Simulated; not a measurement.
# Calculated records

```cif
data_mgi2
_symmetry_space_group_name_H-M 'P 1'
_symmetry_Int_Tables_number 1
_cell_length_a 4.1276
_cell_length_b 4.1276
_cell_length_c 28.2127
_cell_angle_alpha 90.000
_cell_angle_beta 90.000
_cell_angle_gamma 120.000
_cell_volume 416.26
loop_
_atom_site_label
_atom_site_type_symbol
_atom_site_fract_x
_atom_site_fract_y
_atom_site_fract_z
_atom_site_occupancy
I1 I 0.66667 0.33333 0.31901 1
Mg2 Mg 0.00000 0.00000 0.37861 1
I3 I 0.33333 0.66667 0.43809 1
I4 I 0.66667 0.33333 0.56191 1
Mg5 Mg 0.00000 0.00000 0.62139 1
I6 I 0.33333 0.66667 0.68099 1
_calc_subject '1T-MgI2 bilayer (AA) in a perpendicular field'
_calc_method 'plane-wave DFT, PBE-D3(BJ), built-in PAW (and 1 further level or step)'
_calc_program 'unnamed code'
_calc_settings_of_one_run 'cutoff 420 eV, 12×12×1 k-mesh, smearing width 0.02585 eV, 2 layers, stack 1T-MgI2 bilayer (AA), PAW set soft 2'
_calc_cost '6 runs, 4.6 min in all on 4 threads of Intel Xeon at 2.70GHz, shared host (the runs of this entry)'
_calc_notes 'The program’s warnings: xc potential rough in thin density. Semilocal functionals give gaps that are too small, and excitons are not included. Spin-orbit coupling is left out, which matters for the bands of elements this heavy.'
_calc_gap_without_field '3.60 eV'
_calc_ionisation_energy_upper_face '6.33 eV'
_calc_electron_affinity_upper_face '2.73 eV'
_calc_equivalent_conductor_thickness_atoms_held '10.4 Å'
```

[Logs are printed without paths, hosts, clocks, repeated set-up lines and the standing remarks that a program may print on its own settings, such as how far it seeks lower states.]

[Hosts, paths, dates, database ids (printed as entryN), source tags and the programs' standing remarks are cut or masked in the printed files.]

[Maps of the electrostatic potential energy from the program leave out the sawtooth potential of an applied field or a dipole correction, so their vacuum need not be flat; planar profiles and work functions include it.]
